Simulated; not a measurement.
**Phonons of Cu-Ru-Cu stack of (111) layers**

The plan: relax Cu-Ru-Cu stack of (111) layers, check its phonons, and, if the lattice is stable, compute its Eliashberg function and ρ(T).

Method: DFT PBEsol, scalar-relativistic, plane waves, PAW; PAW set soft_1.

**1. Starting point**

The cell holds 3 atoms: 2 Cu and 1 Ru. Cell: a = 2.673 Å, b = 2.673 Å, c = 15.365 Å, α = 90.0°, β = 90.0°, γ = 120.0°. Vacuum lies along c.

Coordinates:

```cif
data_structure
_symmetry_space_group_name_H-M 'P 1'
_symmetry_Int_Tables_number 1
_cell_length_a 2.6727
_cell_length_b 2.6727
_cell_length_c 15.3645
_cell_angle_alpha 90.000
_cell_angle_beta 90.000
_cell_angle_gamma 120.000
_cell_volume 95.05
loop_
_atom_site_label
_atom_site_type_symbol
_atom_site_fract_x
_atom_site_fract_y
_atom_site_fract_z
_atom_site_occupancy
Cu1 Cu 0.00000 0.00000 0.35797 1
Ru2 Ru 0.33333 0.66667 0.50000 1
Cu3 Cu 0.66667 0.33333 0.64203 1
```

**2. Relaxation**

Lattice constant and positions set the bands and the force constants, so the cell is relaxed first.

Input file input.yaml:

```yaml
crystal:
  lattice:
    - [2.67272, 0.0, 0.0]
    - [-1.33636, 2.31465, 0.0]
    - [0.0, 0.0, 15.36454]
  atoms:
    - { symbol: Cu, position: [0.0, 0.0, 0.35796713] }
    - { symbol: Ru, position: [0.33333333, 0.66666667, 0.5] }
    - { symbol: Cu, position: [0.66666667, 0.33333333, 0.64203287] }
  periodic: [true, true, false]
kpoints:
  mp_grid: { grid: [12, 12, 1] }
hamiltonian:
  xc: pbesol
  pseudopotentials: { kind: paw, paw: { folder: soft_1 }, xc_functional: pbe }
scf:
  occupations: { method: gaussian, width: 0.1 }
output:
  forces: true
  stress: true
  eigenvalues: true
  write_density: true
  write_potential: true
  elf: true
  volumetric_format: npy
relax:
  adjacent_minimum: "off"
  f_tol: 0.005
  max_steps: 80
  cell: { stress_2d_tol: 0.02 }
```

Launch:

```sh
dft run input.yaml --threads 8 --pin off --max-ram 20480MiB --backend cpu --events-out ev --progress --plain --runs-dir out
```

Numbers of over 12 decimals in the logs are rounded to 6 here.

Output:

```text
Warning: crystal.periodic: the lattice vector that does not repeat stood 0.000° off the slab's normal, 15.365 Å along it as the deck builds it. The run solves the slab on a vector along the normal, 32.529 Å long, with every atom where it was (on the deck's vector they left 11.00 Å outside them, and the widest stretch free of ions among them is 2.18 Å). A fractional position that the run reports is one of the run's ce [...]
crystal.periodic: the lattice vector that does not repeat stood 0.000° off the slab's normal, 15.365 Å along it as the deck builds it. The run solves the slab on a vector along the normal, 32.529 Å long, with every atom where it was (on the deck's vector they left 11.00 Å outside them, and the widest stretch free of ions among them is 2.18 Å). A fractional position that the run reports is one of the run's cell, which [...]
Engine: dft, aarch64-unknown-linux-gnu
Pseudopotentials: kind: paw
Pseudopotential: Cu, paw, valence charge 19, recommended cutoff 420 eV (normal), soft_1/Cu.paw
Pseudopotential: Ru, paw, valence charge 16, recommended cutoff 420 eV (normal), soft_1/Ru.paw
Functional definition: PBEsol
  exchange = pbesol_x
  correlation = pbesol_c
Crystal: 3 atoms, lattice volume = 201.238 Å³
Basis set: ecut = 420 eV, 4003 PW (Γ), exchange–correlation on 36×36×450 points (8 copies of the dense FFT grid, shifted against one another)
Bands: 33, of which v1, the nominal top of the filled ones, is band 27 counted from 1 (26 counted from 0)
Symmetry: 12 space group operations
Space group: P-3m1 (ITA 164), of the structure as read, at distance tolerance 5.9e-5 Å
k-points: 19 of 144
Non-local potential: Cu, projectors of the file, l = 0: 3, l = 1: 2, l = 2: 3, l = 3: 1
Non-local potential: Ru, projectors of the file, l = 0: 3, l = 1: 2, l = 2: 2, l = 3: 1
PAW form: soft (Blöchl's): semilocal exchange-correlation on the pseudo side does not see the compensation charge
PAW frozen core: Cu, regenerated for the run's functional, and the local potential with it (the file was generated under x = pbe(κ = 0.804, μ = 0.219515), c = pbe(β = 0.066725))
PAW frozen core: Ru, regenerated for the run's functional, and the local potential with it (the file was generated under x = pbe(κ = 0.804, μ = 0.219515), c = pbe(β = 0.066725))
PAW one-centre angular grid: Cu, 590 points (default); XC on 64 Gauss nodes
PAW one-centre angular grid: Ru, 590 points (default); XC on 64 Gauss nodes
Initial density: superposition of atomic densities (neutral atoms: chi_scale 0, normalization atom)
Initial wavefunctions: pseudopotential atomic-orbital guess
Functional: x = pbesol(κ = 0.804, μ = 0.123457), c = pbesol(β = 0.046)
SCF iter   1: F=—  HF=-18995.355639 eV  |F-HF|=—  |Δ(HF+E_count)|=         —  Δρ=1.53e-1  dr2=4.40e1  ethr=3.10e-3  ⟨swp⟩=14.9  Hψ=4687  notcnv=0
preconditioner: auto → LDOS  [metal: Δε(μ)=0.021 eV  Ē_g=6.087 eV  σ=0.100 eV  W_gap=0.12  n_scr=22 (ndim 8)  ℏωp=14.3 eV  f_vac=0.752  D(μ)=7.55/eV (n_scr^D=26)  β→1.0]
SCF iter   2: F=—  HF=-18998.258868 eV  |F-HF|=—  |Δ(HF+E_count)|=    2.90e0  Δρ=1.24e-1  dr2=3.55e1  ethr=3.10e-3  ⟨swp⟩=4.6  Hψ=2108  notcnv=0  defer=12
SCF iter   3: F=—  HF=-18992.670091 eV  |F-HF|=—  |Δ(HF+E_count)|=    5.59e0  Δρ=5.37e-2  dr2=1.50e1  ethr=3.10e-3  ⟨swp⟩=3.1  Hψ=1715  notcnv=0  defer=20
SCF iter   4: F=—  HF=-18991.877838 eV  |F-HF|=—  |Δ(HF+E_count)|=   7.92e-1  Δρ=2.57e-2  dr2=2.51e0  ethr=3.10e-3  ⟨swp⟩=2.9  Hψ=1502  notcnv=0  defer=17
SCF iter   5: F=—  HF=-18991.818460 eV  |F-HF|=—  |Δ(HF+E_count)|=   5.94e-2  Δρ=1.55e-2  dr2=5.00e-1  ethr=3.10e-3  ⟨swp⟩=2.4  Hψ=828  notcnv=0  defer=18
SCF iter   6: F=—  HF=-18991.818350 eV  |F-HF|=—  |Δ(HF+E_count)|=   1.10e-4  Δρ=5.59e-3  dr2=7.51e-2  ethr=9.25e-4  ⟨swp⟩=2.9  Hψ=1062  notcnv=0  defer=17
SCF iter   7: F=—  HF=-18991.819695 eV  |F-HF|=—  |Δ(HF+E_count)|=   1.34e-3  Δρ=9.87e-4  dr2=3.59e-3  ethr=1.39e-4  ⟨swp⟩=3.1  Hψ=1292  notcnv=0  defer=17
SCF iter   8: F=—  HF=-18991.819356 eV  |F-HF|=—  |Δ(HF+E_count)|=   3.39e-4  Δρ=4.20e-4  dr2=8.29e-4  ethr=6.64e-6  ⟨swp⟩=3.2  Hψ=1298  notcnv=0  defer=17
SCF iter   9: F=—  HF=-18991.819306 eV  |F-HF|=—  |Δ(HF+E_count)|=   5.06e-5  Δρ=2.58e-4  dr2=2.10e-4  ethr=1.54e-6  ⟨swp⟩=2.5  Hψ=1002  notcnv=0  defer=17
SCF iter  10: F=—  HF=-18991.819294 eV  |F-HF|=—  |Δ(HF+E_count)|=   1.21e-5  Δρ=9.27e-5  dr2=1.89e-5  ethr=3.88e-7  ⟨swp⟩=2.9  Hψ=1105  notcnv=0  defer=17
SCF iter  11: F=—  HF=-18991.819276 eV  |F-HF|=—  |Δ(HF+E_count)|=   1.79e-5  Δρ=6.50e-5  dr2=1.80e-5  ethr=3.51e-8  ⟨swp⟩=3.3  Hψ=1394  notcnv=0  defer=17
SCF iter  12: F=—  HF=-18991.819273 eV  |F-HF|=—  |Δ(HF+E_count)|=   2.50e-6  Δρ=3.35e-5  dr2=5.61e-6  ethr=3.34e-8  ⟨swp⟩=1.5  Hψ=690  notcnv=0  defer=17
SCF iter  13: F=—  HF=-18991.819273 eV  |F-HF|=—  |Δ(HF+E_count)|=   3.74e-7  Δρ=8.74e-6  dr2=2.05e-7  ethr=1.04e-8  ⟨swp⟩=2.7  Hψ=1182  notcnv=0  defer=17
iter 14 did not close the SCF: its close was put off until two iterations running show no level that it waits for move by more than its bar (scf_convergence_deferred on its scf_iter line)
SCF iter  14: F=-18991.819273 eV  HF=-18991.819273 eV  |F-HF|=7.77e-9  |Δ(HF+E_count)|=   4.05e-8  Δρ=2.42e-6  dr2=1.78e-8  ethr=1.85e-10  ⟨swp⟩=25.9  Hψ=6972  notcnv=0
iter 15 did not close the SCF: its close was put off until two iterations running show no level that it waits for move by more than its bar (scf_convergence_deferred on its scf_iter line)
SCF iter  15: F=-18991.819273 eV  HF=-18991.819273 eV  |F-HF|=2.21e-9  |Δ(HF+E_count)|=   4.78e-9  Δρ=5.43e-7  dr2=4.43e-10  ethr=3.30e-11  ⟨swp⟩=11.7  Hψ=5266  notcnv=0
SCF iter  16: F=-18991.819273 eV  HF=-18991.819273 eV  |F-HF|=2.91e-11  |Δ(HF+E_count)|=   2.33e-9  Δρ=9.40e-8  dr2=1.58e-11  ethr=1.00e-12  ⟨swp⟩=9.9  Hψ=4707  notcnv=0
SCF 1 converged in 16 iterations: F = -18991.819273 eV  dr2 = 1.58e-11
  greatest PAW one-centre occupation: 1.000 electrons in one spin orbital (limit 2), on the Cu atom at site 2 (counted from 0), in its partial waves of l = 0
relax step   1: F+E_penalty+E_count = -18991.81927277 eV  Δ(F+E_penalty+E_count) = +0.000e0 eV  max|allowed force component| = 5.907e-1 eV/Å  Δτ_max = 0.0000 Å  P = -12.673 N/m  Ω = 201.238 Å³  fix = [c, alpha, beta]  reactions: c +0.000 N/m  (16 SCF iters, dr2 threshold 1.00e-7 eV, accepted)
Crystal: 3 atoms, lattice volume = 186.698 Å³
Basis set: ecut = 420 eV, 3751 PW (Γ), exchange–correlation on 36×36×450 points (8 copies of the dense FFT grid, shifted against one another)
Initial density: handed on by an earlier stage of this run
Initial wavefunctions: those handed on with the density
[...]
SCF iter   7: F=—  HF=-18992.068333 eV  |F-HF|=—  |Δ(HF+E_count)|=   6.85e-6  Δρ=2.55e-5  dr2=9.44e-7  ethr=2.47e-8  ⟨swp⟩=3.2  Hψ=1236  notcnv=0
iter 8 did not close the SCF: its close was put off until two iterations running show no level that it waits for move by more than its bar (scf_convergence_deferred on its scf_iter line)
SCF iter   8: F=-18992.068334 eV  HF=-18992.068334 eV  |F-HF|=1.60e-7  |Δ(HF+E_count)|=   5.95e-7  Δρ=5.20e-6  dr2=4.18e-8  ethr=5.56e-10  ⟨swp⟩=22.2  Hψ=7552  notcnv=0
iter 9 did not close the SCF: its close was put off until two iterations running show no level that it waits for move by more than its bar (scf_convergence_deferred on its scf_iter line)
SCF iter   9: F=-18992.068334 eV  HF=-18992.068334 eV  |F-HF|=6.32e-9  |Δ(HF+E_count)|=   1.75e-7  Δρ=3.48e-6  dr2=1.32e-8  ethr=7.74e-11  ⟨swp⟩=12.8  Hψ=5750  notcnv=0
SCF iter  10: F=-18992.068334 eV  HF=-18992.068334 eV  |F-HF|=9.46e-11  |Δ(HF+E_count)|=   1.64e-8  Δρ=1.51e-6  dr2=2.32e-9  ethr=2.44e-11  ⟨swp⟩=12.1  Hψ=5368  notcnv=0
SCF 3 converged in 10 iterations: F = -18992.068334 eV  dr2 = 2.32e-9
relax step   3: F+E_penalty+E_count = -18992.06833414 eV  Δ(F+E_penalty+E_count) = -1.157e-2 eV  max|allowed force component| = 6.157e-2 eV/Å  Δτ_max = 0.0342 Å  P = -0.298 N/m  Ω = 184.988 Å³  energy of the carried Pulay correction = +2.930e-3 eV  fix = [c, alpha, beta]  reactions: c -0.000 N/m  (10 SCF iters, dr2 threshold 3.00e-7 eV, accepted)
[...]
relax step   4: F+E_penalty+E_count = -18992.06963408 eV  Δ(F+E_penalty+E_count) = -1.300e-3 eV  max|allowed force component| = 6.280e-3 eV/Å  Δτ_max = 0.0141 Å  P = +0.088 N/m  Ω = 184.106 Å³  energy of the carried Pulay correction = +3.097e-3 eV  fix = [c, alpha, beta]  reactions: c +0.000 N/m  (7 SCF iters, dr2 threshold 2.37e-7 eV, accepted)
[...]
relax step   5: F+E_penalty+E_count = -18992.06962990 eV  Δ(F+E_penalty+E_count) = +4.183e-6 eV  max|allowed force component| = 4.481e-4 eV/Å  Δτ_max = 0.0008 Å  P = -0.009 N/m  Ω = 184.180 Å³  energy of the carried Pulay correction = +3.083e-3 eV  fix = [c, alpha, beta]  reactions: c -0.000 N/m  (6 SCF iters, dr2 threshold 9.32e-9 eV, accepted)
Initial wavefunctions: pseudopotential atomic-orbital guess (no wavefunctions were taken with the density)
iter 1 solved again at ethr=3.81e-6 eV; its pass at ethr=3.10e-3 eV (dr2=2.05e-3 eV) is discarded
SCF iter   1: F=—  HF=-18992.066763 eV  |F-HF|=—  |Δ(HF+E_count)|=         —  Δρ=8.90e-5  dr2=3.38e-6  ethr=3.81e-6  ⟨swp⟩=5.2  Hψ=6978  notcnv=0
eigensolver tolerance schedule: the retry pair's looser diagonalisation over-reported the residual by 607.49 of it (diagonalisation noise at 2.95 of the residual, at the tolerance the schedule requests for it); recorded, not acted on — ethr = c·dr2/N_el stays at c = 1.0e-1
preconditioner: auto → LDOS  [metal: Δε(μ)=0.091 eV  Ē_g=7.202 eV  σ=0.100 eV  W_gap=0.45  n_scr=22 (ndim 8)  ℏωp=15.0 eV  f_vac=0.755  D(μ)=3.20/eV (n_scr^D=18)  β→1.0]
SCF iter   2: F=—  HF=-18992.066736 eV  |F-HF|=—  |Δ(HF+E_count)|=   2.71e-5  Δρ=6.43e-4  dr2=6.42e-4  ethr=6.25e-9  ⟨swp⟩=5.4  Hψ=2206  notcnv=0
SCF iter   3: F=—  HF=-18992.066663 eV  |F-HF|=—  |Δ(HF+E_count)|=   7.31e-5  Δρ=1.90e-4  dr2=2.01e-4  ethr=6.25e-9  ⟨swp⟩=4.0  Hψ=1757  notcnv=0
SCF iter   4: F=—  HF=-18992.066672 eV  |F-HF|=—  |Δ(HF+E_count)|=   9.51e-6  Δρ=3.26e-4  dr2=1.37e-4  ethr=6.25e-9  ⟨swp⟩=4.1  Hψ=1698  notcnv=0
SCF iter   5: F=—  HF=-18992.066664 eV  |F-HF|=—  |Δ(HF+E_count)|=   8.37e-6  Δρ=1.52e-4  dr2=3.27e-5  ethr=6.25e-9  ⟨swp⟩=3.0  Hψ=1451  notcnv=0
SCF iter   6: F=—  HF=-18992.066666 eV  |F-HF|=—  |Δ(HF+E_count)|=   2.27e-6  Δρ=3.34e-5  dr2=1.55e-6  ethr=6.25e-9  ⟨swp⟩=3.4  Hψ=1404  notcnv=0
SCF iter   7: F=—  HF=-18992.066667 eV  |F-HF|=—  |Δ(HF+E_count)|=   8.16e-7  Δρ=2.91e-6  dr2=1.09e-8  ethr=2.88e-9  ⟨swp⟩=2.6  Hψ=1076  notcnv=0
SCF iter   8: F=—  HF=-18992.066667 eV  |F-HF|=—  |Δ(HF+E_count)|=   1.64e-7  Δρ=7.61e-7  dr2=8.80e-10  ethr=2.01e-11  ⟨swp⟩=4.1  Hψ=1500  notcnv=0
SCF iter   9: F=—  HF=-18992.066667 eV  |F-HF|=—  |Δ(HF+E_count)|=   1.26e-8  Δρ=2.00e-7  dr2=6.30e-11  ethr=1.63e-12  ⟨swp⟩=3.6  Hψ=1346  notcnv=0
SCF iter  10: F=—  HF=-18992.066667 eV  |F-HF|=—  |Δ(HF+E_count)|=  8.08e-10  Δρ=7.40e-8  dr2=6.80e-12  ethr=1.00e-12  ⟨swp⟩=1.5  Hψ=670  notcnv=0
SCF iter  11: F=-18992.066667 eV  HF=-18992.066667 eV  |F-HF|=1.78e-10  |Δ(HF+E_count)|=  1.02e-10  Δρ=2.37e-8  dr2=5.43e-13  ethr=1.00e-12  ⟨swp⟩=14.0  Hψ=4436  notcnv=0
SCF 6 converged in 11 iterations: F = -18992.066667 eV  dr2 = 5.43e-13
relax step   6: F+E_penalty+E_count = -18992.06666698 eV  Δ(F+E_penalty+E_count) = +2.963e-3 eV  max|allowed force component| = 2.887e-4 eV/Å  Δτ_max = 0.0000 Å  P = -0.018 N/m  Ω = 184.180 Å³  fix = [c, alpha, beta]  reactions: c -0.000 N/m  stress off target by 1.77e-2 N/m on what of the cell is left free  SCF on the basis re-selected at this cell (its energy is not comparable with the rows above)  (11 SCF iters)
basis re-selected at this cell: Δ(F+E_penalty+E_count) = +2.963e-3 eV, ΔP = -0.008 N/m vs the last step (what re-selecting the basis moved, of the pressure what is left beyond the Pulay correction that the steps carried, after the strain that the cell walked since its last selection, with what the two solves' SCF thresholds leave and, on support functions, any second-order correction that the steps lacked; it is no m [...]
SCF converged after 11 iterations
Free energy (F): -18992.066667 eV
Harris-Foulkes:  -18992.066667 eV  (|F-HF|=1.78e-10)
Internal energy: -18992.050669 eV  (E = F + TS)
E sigma→0 (E₀):  -18992.058668 eV
Entropy (-TS):   -0.015998 eV (-5.333 meV/atom)
Fermi energy:    -5.209470 eV
--- Per-component energies (eV) ---
  E_band       = -2047.239326
  E_kinetic    = 984.769210
  E_local      = -290721.274809  (includes V_loc(G=0)·N_el)
  E_nonlocal   = 2202.245737
  E_hartree    = 143824.472441
  E_xc         = -304.696987
  E_vxc        = -390.193673  (∫ρ·V_xc dr)
  E_paw        = -7000.490045  (= ΣΔE_a)
  E_vpaw       = -1771.733207  (= ΣTr[D̂ρ^β])
  E_aug_tail   = 0.002423  (compensation charges beyond the density's cutoff)
  E_ewald      = 132022.255658
  E_core_change = 0.665702  (= ΣΔE_core)
  E_smearing   = -0.015998  (= −TS)
  E_closure    = 0.000000  (closes the sum)
  Σ components = -18992.066667   (vs F -18992.066667, Δ=0.00e0)
--- Forces (eV/Å), atoms counted from 1 ---
  atom   1  Cu     0.00000000     0.00000000     0.00028867
  atom   2  Ru     0.00000000     0.00000000     0.00000000
  atom   3  Cu     0.00000000    -0.00000000    -0.00028867
  max |Σ_I F_I| component: 9.25e-18 eV/Å
--- 2D stress c σ (N/m, compression-positive) ---
       -0.017696       0.000000       0.000000
        0.000000      -0.017696      -0.000000
        0.000000      -0.000000      -0.000000
  P = ½ c Tr σ = -0.0177 N/m
--- Band table (eV; the first three rows and the last of 19) ---
  k-point 0: bands = [... 23 lower, -7.0219, -7.0219, -6.7459, -6.7459, -6.2361, -4.9348, -4.2908, -4.2908, ... 2 higher]
  k-point 1: bands = [... 23 lower, -7.2775, -7.0517, -6.9152, -6.6536, -5.8317, -5.3796, -4.3465, -3.5713, ... 2 higher]
  k-point 2: bands = [... 23 lower, -7.3155, -7.1696, -7.1172, -6.1841, -5.7721, -4.9967, -4.4938, -2.4426, ... 2 higher]
  k-point 18: bands = [... 23 lower, -6.7490, -6.4065, -6.4065, -5.0421, -0.1024, 0.2440, 0.2440, 0.7542, ... 2 higher]
--- Relaxed structure (5 steps of the walk, 5 accepted, 1 SCFs on fresh bases) ---
  F+E_penalty+E_count = -18992.06666698 eV   max|allowed force component| = 2.887e-4 eV/Å   (the final SCF, on the basis selected at the relaxed cell)
  cell:  # Å, volume = 184.1803 Å³
    - [2.556939, 0, 0]
    - [-1.278470, 2.214374, 0]
    - [0, 0, 32.529079]
  atoms:
    - { symbol: Cu, position: [0, 0, 0.169892] }
    - { symbol: Ru, position: [0.333333, 0.666667, 0.236166] }
    - { symbol: Cu, position: [0.666667, 0.333333, 0.302441] }
```

Run time: 16 s. Hardware: 8 threads of Arm Neoverse V1, shared host; peak memory 0.73 GiB.

Step by step:

| step | energy less that of the first step (eV) | largest force component (eV/Å) | volume (Å³) |
| --- | --- | --- | --- |
| 1 | 0.0000 | 0.5907 | 201.24 |
| 2 | -0.2375 | 0.2216 | 186.70 |
| 3 | -0.2491 | 0.0616 | 184.99 |
| 4 | -0.2504 | 0.0063 | 184.11 |
| 5 | -0.2504 | 0.0004 | 184.18 |
| 6* | -0.2474 | 0.0003 | 184.18 |

Relaxation steps marked * repeat the geometry before them on a plane-wave basis chosen anew for their cell, so energy and pressure can jump there.

Forces are held to the 12 operations that the run works with; a distortion that breaks them can't arise in this run.

| cell as run | before | after | change |
| --- | --- | --- | --- |
| a (Å) | 2.673 | 2.557 | -4.3 % |
| b (Å) | 2.673 | 2.557 | -4.3 % |

The atoms that moved most (Å, along periodic axes as changes of fractional coordinates times the final cell, across vacuum about the mean position):

| atom | dx | dy | dz | length |
| --- | --- | --- | --- | --- |
| Cu3 | 0.000 | 0.000 | -0.026 | 0.026 |
| Cu1 | 0.000 | 0.000 | 0.026 | 0.026 |

Final coordinates:

```xyz
3
Lattice="2.5569 0.0000 0.0000 -1.2785 2.2144 0.0000 0.0000 0.0000 32.5291" Properties=species:S:1:pos:R:3
Cu    0.0000    0.0000    5.5264
Ru    0.0000    1.4762    7.6823
Cu    1.2785    0.7381    9.8381
```

Numbers from this step:

* metallic on mesh: yes
* gap on the k-mesh: 0 eV

ELF in the ca plane at fractional y = 0.000, with atoms of Cu within 0.2 Å of it. It is the smooth field of the valence electrons, not physical close to the nuclei.

Ten even steps from '0' (0.00) to '9' (0.75), each cell a mean:
```
00000000001112363223333332233332100000000000
00000000001122222233343332222222100000000000
00000000001222222233454332222222100000000000
00000000001233322323565332222222100000000000
00000000001222222333564332222222100000000000
00000000001222222233343332222222100000000000
00000000001112242233333332223332100000000000
00000000001112494224444332334432100000000000
```
Columns run along c (16.0 Å, from fractional 0.00 to 0.49 of the cell), rows up along a (2.6 Å). Atoms in or near the plane, at fractional coordinates: Cu at (0.17, 0.00).

Valence density in the ca plane at fractional y = 0.000, with atoms of Cu within 0.2 Å of it. It is the smooth field of the valence electrons, not physical close to the nuclei.

Ten steps, logarithmic in the rise over the least value, from '0' (0 e/Å³) to '9' (61 e/Å³), each cell a mean:
```
00000000000002686210111000000000000000000000
00000000000001353101111000010000000000000000
00000000000000111001222100111000000000000000
00000000000000000001232101121000000000000000
00000000000000010001232101121000000000000000
00000000000001232101121100110000000000000000
00000000000002575200111000000000000000000000
00000000000003797310110000000000000000000000
```
Columns run along c (16.0 Å, from fractional 0.00 to 0.49 of the cell), rows up along a (2.6 Å). Atoms in or near the plane, at fractional coordinates: Cu at (0.17, 0.00).

Electrostatic potential energy in the ca plane at fractional y = 0.000, with atoms of Cu within 0.2 Å of it. With pseudopotentials it is smooth inside the atoms' cores, unlike the true potential.

Ten even steps from '0' (-48 eV) to '9' (0 eV), each cell a mean:
```
99999999999984000488888999999999999999999999
99999999999996202688767899888999999999999999
99999999999998767887425788657899999999999999
99999999999999888986203787535899999999999999
99999999999999878887314788546899999999999999
99999999999997424788656888778999999999999999
99999999999984000588878899889999999999999999
99999999999983000389888999999999999999999999
```
Columns run along c (16.0 Å, from fractional 0.00 to 0.49 of the cell; values clipped at the 3rd and 97th percentile), rows up along a (2.6 Å). Atoms in or near the plane, at fractional coordinates: Cu at (0.17, 0.00).

The relaxation ends with a largest force component of 2.9e-4 eV/Å.

(Part 1 of 2 ends here.)

[Logs are printed without paths, hosts, clocks, repeated set-up lines and the standing remarks that a program may print on its own settings, such as how far it seeks lower states.]

[Hosts, paths, dates, database ids (printed as entryN), source tags and the programs' standing remarks are cut or masked in the printed files.]
